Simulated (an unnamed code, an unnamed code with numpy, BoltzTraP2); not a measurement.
# MgPbS2 (invented, started as CuAu-ordered zincblende): band edges, effective masses and transport, part 3 of 4

Wanted: the gap, valleys, effective masses and constant-relaxation-time transport of MgPbS2 (invented, started as CuAu-ordered zincblende).

unnamed code; DFT LDA, scalar-relativistic, plane waves, PAW.

So far, gap on the ground-state mesh (eV): step 3 (rough relaxation) 0.704; step 4 (relaxing the structure) 0.737; step 5 (tighter thresholds) 0.737. The relaxed cell has a = 4.183, c = 6.238 Å (conventional setting).

## (7) Curvature at the band edges

Central differences along 13 directions give the curvature at each extremum. Two step lengths are used, which the caption names.

input.yaml

```yaml
crystal:
  lattice:
    - [4.1829625869, 0.0, 0.0]
    - [0.0, 4.1829625869, 0.0]
    - [0.0, 0.0, 6.2382284635]
  atoms:
    - { symbol: Mg, position: [0.0, 0.0, 0.0] }
    - { symbol: Pb, position: [0.5, 0.5, 0.5] }
    - { symbol: S, position: [0.0, 0.5, 0.2038676581] }
    - { symbol: S, position: [0.5, 0.0, 0.7961323419] }
kpoints:
  mp_grid: { grid: [6, 6, 6] }
hamiltonian:
  xc: lda
scf:
  occupations: { method: gaussian, width: 0.01 }
  n_extra_bands: 10
output:
  eigenvalues: true
  eigenstates:
    kpoints:
      - [-0.5, -0.5, 0.0]
      - [-0.494674087, -0.5, 0.0]
      - [-0.5, -0.494674087, 0.0]
      - [-0.5, -0.5, 0.007942759]
      - [-0.496234011, -0.496234011, 0.0]
      - [-0.496234011, -0.503765989, 0.0]
      - [-0.496234011, -0.5, 0.005616379]
      - [-0.496234011, -0.5, -0.005616379]
      [... 257 more points cut here ...]
checkpoint:
  read: start.run
  write: ck
  compress: false
  write_wavefunctions: false
  write_every: 100000
```

Started as:

```sh
$ dft run input.yaml --threads 2 --pin off --max-ram 5120MiB --backend cpu --events-out ev --progress --plain --runs-dir out
```

Numbers of over 12 decimals in the logs are rounded to 6 here.

The program printed:

```text
[...]
Crystal: 4 atoms, lattice volume = 109.151 Å³
Basis set: ecut = 420 eV, 2125 PW (Γ)
Bands: 28, of which v1, the nominal top of the filled ones, is band 18 counted from 1 (17 counted from 0)
Symmetry: 8 space group operations
[...]
k-points: 40 of 216 (time reversal used)
[...]
SCF iter   3: F=-15246.143965 eV  HF=-15246.143965 eV  |F-HF|=2.91e-11  |Δ(HF+E_count)|=  3.27e-11  Δρ=2.18e-7  dr2=3.83e-11  ethr=1.00e-12  ⟨swp⟩=1.0  Hψ=2400  notcnv=0
SCF 1 converged in 3 iterations: F = -15246.143965 eV  dr2 = 3.83e-11
[...]
SCF converged after 3 iterations
Free energy (F): -15246.143965 eV
[...]
Internal energy: -15246.143965 eV  (E = F + TS)
E sigma→0 (E₀):  -15246.143965 eV
Fermi energy:    5.741402 eV
[...]
--- Band table (eV; the first three rows and the last of 40) ---
  k-point 0: bands = [... 14 lower, 3.0119, 3.3000, 3.6661, 3.6661, 7.0294, 7.9067, 8.5200, 8.5200, ... 6 higher]
  k-point 1: bands = [... 14 lower, 2.5090, 3.5591, 3.5591, 3.8795, 7.0076, 7.9961, 8.6399, 8.6399, ... 6 higher]
  k-point 2: bands = [... 14 lower, 2.6241, 3.3008, 3.3008, 4.5509, 6.8156, 8.2343, 8.8933, 8.8933, ... 6 higher]
  k-point 39: bands = [... 14 lower, 1.8785, 1.8785, 2.2213, 5.3730, 7.6081, 7.6081, 9.6808, 9.7435, ... 6 higher]
```

Wall time 19 s (2 threads of Intel Xeon Platinum 8488C (Sapphire Rapids), shared host); peak memory 0.68 GiB.

Numbers from this step:

```yaml
gap: 0.737 eV
least_direct_gap_at_the_extrema: 1.702 eV
```

Principal masses from central differences at 0.008 and 0.03 1/Å; none where several bands meet, where no mass tensor could be fitted or where the gap at the point is too small for a parabola. Band extrema:

| band | point | k1 | k2 | k3 | valleys in the zone | degeneracy | E - E_VBM (eV) | direct gap there (eV) | m1 (m_e) | m2 (m_e) | m3 (m_e) | DOS mass of one valley (m_e) | conductivity mass (m_e) | non-parabolicity (1/eV) |
| --- | --- | --- | --- | --- | --- | --- | --- | --- | --- | --- | --- | --- | --- | --- |
| conduction | M | -0.5 | -0.5 | 0 | 1 | 2 | 0.737 | 2.152 | - | - | - | - | - | - |
| conduction | Z | 0 | 0 | -0.5 | 1 | 1 | 1.23 | 1.702 | 0.28 | 0.28 | 0.359 | 0.305 | 0.303 | - |
| conduction | R | 0 | -0.5 | -0.5 | 2 | 1 | 1.359 | 3.115 | 0.49 | 0.615 | 0.629 | 0.574 | 0.571 | - |
| valence | A | -0.5 | -0.5 | -0.5 | 1 | 1 | 0 | 2.235 | 0.276 | 0.883 | 0.883 | 0.599 | 0.51 | - |
| valence | X | 0 | -0.5 | 0 | 2 | 1 | -0.2282 | 2.321 | 0.308 | 1.13 | 16.4 | 1.79 | 0.715 | - |

Cartesian directions of the cell. Directional masses, by row:

| band | point | branch from the edge | offset from the edge (eV) | m along 100 (m_e) | m along 010 (m_e) | m along 001 (m_e) | m along 110 (m_e) | m along 101 (m_e) | m along 011 (m_e) | m along 111 (m_e) |
| --- | --- | --- | --- | --- | --- | --- | --- | --- | --- | --- |
| conduction | M | 1 | 0 | 0.659 | 0.659 | 0.358 | 0.978 | 0.464 | 0.464 | 0.62 |
| conduction | M | 2 | 0 | 0.463 | 0.463 | 0.358 | 0.377 | 0.404 | 0.404 | 0.37 |
| conduction | Z | 1 | 0 | 0.281 | 0.281 | 0.359 | 0.28 | 0.315 | 0.315 | 0.303 |
| conduction | R | 1 | 0 | 0.616 | 0.629 | 0.49 | 0.622 | 0.545 | 0.551 | 0.57 |
| valence | A | 1 | 0 | 0.883 | 0.883 | 0.276 | 0.884 | 0.421 | 0.421 | 0.509 |
| valence | X | 1 | 0 | 14.5 | 1.13 | 0.307 | 2.12 | 0.605 | 0.483 | 0.717 |

Band alignment, in eV, zero at the valence-band maximum:

|  | energy (eV) |
| --- | --- |
| conduction M | 0.74 |
| conduction M | 0.74 |
| conduction Z | 1.23 |
| conduction R | 1.36 |
| valence A | 0.00 |
| valence X | -0.23 |

The refined gap is 0.737 eV, within a few meV of the value on the ground-state mesh. Spin–orbit coupling is left out, and with these heavy atoms it can move the edges and change the masses.

## (8) Boltzmann transport at constant relaxation time

The bands are interpolated by star functions and summed on a fine mesh. With rigid bands and one relaxation time τ, the Seebeck coefficient is free of τ and the conductivities scale with it.

This step: DFT LDA, scalar-relativistic, plane waves, PAW (unnamed code with numpy post-processing).

This step gave:

* hole density-of-states mass at 300 K: 0.614 m_e, all valleys
* electron density-of-states mass at 300 K: 0.807 m_e, all valleys; rough where light
* gap used: 0.737 eV

Rigid bands, constant relaxation time; rows that the mesh does not resolve are left out; y agrees with x. Transport, by row, the first 40 of 48 rows:

| T (K) | doping (cm^-3, + holes) | mu - E_VBM (eV) | S x (uV/K) | S z (uV/K) | sigma/tau x (1/(Ω m s)) | sigma/tau z (1/(Ω m s)) | kappa_e/tau x (W/(m K s)) | kappa_e/tau z (W/(m K s)) | S² sigma/tau x (W/(m K² s)) | S² sigma/tau z (W/(m K² s)) | R_H, B along z (cm³/C) | Lorenz number (1e-8 V²/K²) | conductivity mass (m_e) | minority/majority carriers | mean S with tau ~ 1/DOS (uV/K) |
| --- | --- | --- | --- | --- | --- | --- | --- | --- | --- | --- | --- | --- | --- | --- | --- |
| 300 | -1.00e21 | 1.137 | -25.7 | -26.7 | 3.78e19 | 6.45e19 | 2.74e14 | 4.65e14 | 2.51e10 | 4.61e10 | -0.00674 | 2.41 | 0.603 | 9.70e-22 | -10.5 |
| 300 | -3.00e20 | 0.924 | -55.8 | -56.3 | 1.30e19 | 2.15e19 | 8.90e13 | 1.48e14 | 4.04e10 | 6.81e10 | -0.0215 | 2.29 | 0.535 | 1.20e-17 | -34.5 |
| 300 | -1.00e20 | 0.8242 | -108 | -107.2 | 4.47e18 | 7.45e18 | 2.85e13 | 4.73e13 | 5.22e10 | 8.57e10 | -0.0646 | 2.12 | 0.516 | 1.70e-15 | -75.6 |
| 300 | -3.00e19 | 0.7638 | -187.8 | -188.4 | 1.37e18 | 2.27e18 | 8.15e12 | 1.34e13 | 4.82e10 | 8.07e10 | -0.216 | 1.98 | 0.506 | 5.90e-14 | -144.9 |
| 300 | -1.00e19 | 0.7263 | -273.7 | -274.9 | 4.60e17 | 7.62e17 | 2.65e12 | 4.36e12 | 3.45e10 | 5.76e10 | -0.649 | 1.91 | 0.503 | 7.60e-13 | -225.5 |
| 300 | -3.00e18 | 0.6918 | -374.1 | -375.5 | 1.39e17 | 2.29e17 | 7.88e11 | 1.29e12 | 1.94e10 | 3.23e10 | -2.16 | 1.89 | 0.501 | 9.60e-12 | -323.6 |
| 300 | -1.00e18 | 0.6625 | -467.7 | -469.3 | 4.63e16 | 7.64e16 | 2.62e11 | 4.30e11 | 1.01e10 | 1.68e10 | -6.49 | 1.88 | 0.501 | 9.00e-11 | -416.5 |
| 300 | -1.00e17 | 0.6025 | -665.7 | -667.2 | 4.63e15 | 7.64e15 | 2.62e10 | 4.29e10 | 2.05e9 | 3.40e9 | -64.9 | 1.88 | 0.5 | 9.10e-9 | -614.2 |
| 300 | 1.00e17 | 0.1239 | 627.3 | 628.3 | 3.03e15 | 9.74e15 | 1.69e10 | 5.45e10 | 1.19e9 | 3.85e9 | 62.4 | 1.86 | 0.535 | 9.10e-9 | 577.7 |
| 300 | 1.00e18 | 0.0637 | 429.5 | 430.5 | 3.03e16 | 9.74e16 | 1.69e11 | 5.47e11 | 5.59e9 | 1.80e10 | 6.24 | 1.87 | 0.535 | 8.90e-11 | 380.3 |
| 300 | 3.00e18 | 0.0338 | 336.1 | 337.1 | 9.08e16 | 2.92e17 | 5.10e11 | 1.65e12 | 1.03e10 | 3.32e10 | 2.08 | 1.88 | 0.536 | 9.30e-12 | 287.8 |
| 300 | 1.00e19 | -0.0024 | 237 | 237.8 | 3.01e17 | 9.69e17 | 1.73e12 | 5.63e12 | 1.69e10 | 5.48e10 | 0.624 | 1.93 | 0.538 | 6.90e-13 | 191 |
| 300 | 3.00e19 | -0.0447 | 154.2 | 155.1 | 8.90e17 | 2.87e18 | 5.43e12 | 1.77e13 | 2.12e10 | 6.90e10 | 0.208 | 2.05 | 0.545 | 4.50e-14 | 113 |
| 300 | 1.00e20 | -0.1184 | 85.1 | 86.4 | 2.81e18 | 9.15e18 | 1.95e13 | 6.46e13 | 2.04e10 | 6.83e10 | 0.0622 | 2.34 | 0.572 | 7.80e-16 | 46.3 |
| 300 | 3.00e20 | -0.2226 | 64.6 | 69.8 | 7.37e18 | 2.48e19 | 5.87e13 | 1.99e14 | 3.07e10 | 1.21e11 | 0.0203 | 2.67 | 0.641 | 4.60e-18 | -13.2 |
| 300 | 1.00e21 | -0.3452 | 51.8 | 48.3 | 2.01e19 | 7.04e19 | 1.48e14 | 4.94e14 | 5.38e10 | 1.64e11 | 0.00501 | 2.38 | 0.765 | 1.20e-20 | 8.6 |
| 600 | -1.00e21 | 1.129 | -52.8 | -53.2 | 3.74e19 | 6.36e19 | 5.33e14 | 8.89e14 | 1.04e11 | 1.80e11 | -0.0068 | 2.35 | 0.61 | 1.20e-11 | -21.1 |
| 600 | -3.00e20 | 0.912 | -104.2 | -105.4 | 1.27e19 | 2.11e19 | 1.59e14 | 2.68e14 | 1.38e11 | 2.34e11 | -0.0217 | 2.1 | 0.546 | 2.80e-9 | -69.1 |
| 600 | -1.00e20 | 0.7995 | -177.4 | -177.7 | 4.37e18 | 7.27e18 | 5.08e13 | 8.54e13 | 1.38e11 | 2.30e11 | -0.0648 | 1.95 | 0.528 | 7.30e-8 | -134.9 |
| 600 | -3.00e19 | 0.7159 | -271.7 | -272 | 1.33e18 | 2.21e18 | 1.49e13 | 2.49e13 | 9.81e10 | 1.63e11 | -0.216 | 1.87 | 0.521 | 1.20e-6 | -224.3 |
| 600 | -1.00e19 | 0.6528 | -363.4 | -363.8 | 4.45e17 | 7.39e17 | 4.92e12 | 8.22e12 | 5.87e10 | 9.78e10 | -0.648 | 1.85 | 0.519 | 1.20e-5 | -314 |
| 600 | -3.00e18 | 0.5884 | -465.9 | -466.2 | 1.34e17 | 2.22e17 | 1.49e12 | 2.52e12 | 2.90e10 | 4.83e10 | -2.16 | 1.87 | 0.518 | 1.40e-4 | -415.7 |
| 600 | -1.00e18 | 0.531 | -558.9 | -558.1 | 4.47e16 | 7.43e16 | 5.52e11 | 1.02e12 | 1.40e10 | 2.31e10 | -6.46 | 2.16 | 0.517 | 0.0013 | -507.4 |
| 600 | -1.00e17 | 0.4173 | -645.8 | -558.1 | 5.31e15 | 9.35e15 | 5.75e11 | 1.70e12 | 2.22e9 | 2.91e9 | -49 | 23.8 | - | 0.11 | -512.6 |
| 600 | 1.00e17 | 0.301 | 486.1 | 597 | 3.64e15 | 1.10e16 | 8.02e11 | 1.50e12 | 8.60e8 | 3.93e9 | 29.3 | 28.3 | - | 0.11 | 537.9 |
| 600 | 1.00e18 | 0.1872 | 535.1 | 539.1 | 2.79e16 | 9.09e16 | 4.87e11 | 1.43e12 | 8.00e9 | 2.64e10 | 6.17 | 2.73 | 0.577 | 0.0013 | 464 |
| 600 | 3.00e18 | 0.1296 | 444.3 | 446.9 | 8.34e16 | 2.72e17 | 1.20e12 | 3.85e12 | 1.65e10 | 5.43e10 | 2.07 | 2.38 | 0.578 | 1.40e-4 | 371.4 |
| 600 | 1.00e19 | 0.0644 | 343.4 | 345.8 | 2.77e17 | 9.02e17 | 3.93e12 | 1.27e13 | 3.26e10 | 1.08e11 | 0.622 | 2.36 | 0.581 | 1.20e-5 | 269.8 |
| 600 | 3.00e19 | -7.00e-4 | 255.9 | 258.3 | 8.18e17 | 2.67e18 | 1.20e13 | 3.87e13 | 5.35e10 | 1.78e11 | 0.207 | 2.43 | 0.589 | 1.10e-6 | 180.3 |
| 600 | 1.00e20 | -0.0878 | 175.8 | 178.1 | 2.59e18 | 8.54e18 | 4.11e13 | 1.31e14 | 8.01e10 | 2.71e11 | 0.0614 | 2.59 | 0.616 | 6.40e-8 | 90.5 |
| 600 | 3.00e20 | -0.1904 | 133.3 | 132.8 | 6.94e18 | 2.33e19 | 1.16e14 | 3.54e14 | 1.23e11 | 4.11e11 | 0.0194 | 2.63 | 0.681 | 2.90e-9 | 23.7 |
| 600 | 1.00e21 | -0.323 | 106 | 91.2 | 1.94e19 | 6.45e19 | 3.06e14 | 8.43e14 | 2.18e11 | 5.36e11 | 0.00428 | 2.35 | 0.819 | 6.80e-11 | 2 |
| 900 | -1.00e21 | 1.114 | -81.2 | -79.3 | 3.68e19 | 6.20e19 | 7.78e14 | 1.24e15 | 2.42e11 | 3.90e11 | -0.00691 | 2.29 | 0.624 | 5.10e-8 | -32.9 |
| 900 | -3.00e20 | 0.8898 | -144.4 | -145.2 | 1.23e19 | 2.05e19 | 2.25e14 | 3.72e14 | 2.56e11 | 4.33e11 | -0.022 | 2.03 | 0.563 | 3.10e-6 | -98.9 |
| 900 | -1.00e20 | 0.7591 | -225.1 | -225.8 | 4.23e18 | 7.05e18 | 7.27e13 | 1.21e14 | 2.14e11 | 3.59e11 | -0.0655 | 1.91 | 0.545 | 5.00e-5 | -176.4 |
| 900 | -3.00e19 | 0.6488 | -322.9 | -323.1 | 1.28e18 | 2.14e18 | 2.22e13 | 3.81e13 | 1.34e11 | 2.24e11 | -0.218 | 1.94 | 0.539 | 6.80e-4 | -271.7 |
| 900 | -1.00e19 | 0.559 | -411.3 | -407.5 | 4.34e17 | 7.25e17 | 9.54e12 | 1.96e13 | 7.34e10 | 1.20e11 | -0.643 | 2.7 | 0.534 | 0.0065 | -357.1 |
| 900 | -3.00e18 | 0.4687 | -468.3 | -428.9 | 1.43e17 | 2.46e17 | 9.68e12 | 2.68e13 | 3.14e10 | 4.53e10 | -1.86 | 9.64 | - | 0.065 | -395 |
| 900 | -1.00e18 | 0.4073 | -387.3 | -252.4 | 7.41e16 | 1.41e17 | 1.54e13 | 4.23e13 | 1.11e10 | 8.99e9 | -2.93 | 28.1 | - | 0.32 | -267 |
| 900 | -1.00e17 | 0.3672 | -198.2 | 4.3 | 5.63e16 | 1.24e17 | 1.97e13 | 4.78e13 | 2.21e9 | 2330000 | -2.49 | 41 | - | 0.89 | -57.3 |

Mean of the diagonal. Table of Seebeck coefficient by p-type doping:

| p-type doping (cm^-3) | 300 K (μV/K) | 600 K (μV/K) | 900 K (μV/K) |
| --- | --- | --- | --- |
| 1.0e17 | 628 | 523 | -67.4 |
| 1.0e18 | 430 | 536 | 199 |
| 3.0e18 | 336 | 445 | 422 |
| 1.0e19 | 237 | 344 | 426 |
| 3.0e19 | 154 | 257 | 347 |
| 1.0e20 | 85.5 | 177 | 260 |
| 3.0e20 | 66.3 | 133 | 196 |
| 1.0e21 | 50.6 | 101 | 143 |

The density of states by energy, zero at the valence-band maximum; read off at these points:

energy (eV), density of states (states/eV/cell) and a bar:
```
    -1.50       0.13 #
    -1.40       0.23 #
    -1.30       0.38 ##
    -1.20       0.57 ###
    -1.10       0.78 ####
    -1.00       1.04 ######
    -0.90       1.83 ##########
    -0.80       2.19 #############
    -0.70       3.05 #################
    -0.60       4.70 ###########################
    -0.50       3.01 #################
    -0.40       1.11 ######
    -0.30       0.76 ####
    -0.20       0.18 #
    -0.10       0.12 #
     0.00       0.01 
     0.10       0.00 
     0.20       0.00 
     0.30       0.00 
     0.40       0.00 
     0.50       0.00 
     0.60       0.00 
     0.70       0.00 
     0.80       0.16 #
     0.90       0.25 #
     1.00       0.31 ##
     1.10       0.44 ###
     1.20       0.50 ###
     1.30       0.64 ####
     1.40       0.91 #####
     1.50       1.28 #######
     1.60       1.79 ##########
     1.70       3.33 ###################
     1.80       4.43 #########################
     1.86       5.24 ##############################
     1.90       4.27 ########################
     2.00       2.47 ##############
     2.10       1.84 ###########
     2.20       2.00 ###########
```

The hot, lightly doped rows show conduction by both carriers. Its onset is set by the gap, which a semilocal level does not get right.

Settings: bands on 14×14×10 points, 1392 star functions (5 a point), sums on 81×81×55; no shift of the gap.

(Continued in part 4 of 4.)

[Launcher and loader lines and one remark on files are left out of these logs.]

[Logs are printed without paths, hosts, clocks, repeated set-up lines and the standing remarks that a program may print on its own settings, such as how far it seeks lower states.]

[Hosts, paths, dates, database ids (printed as entryN), source tags and the programs' standing remarks are cut or masked in the printed files.]
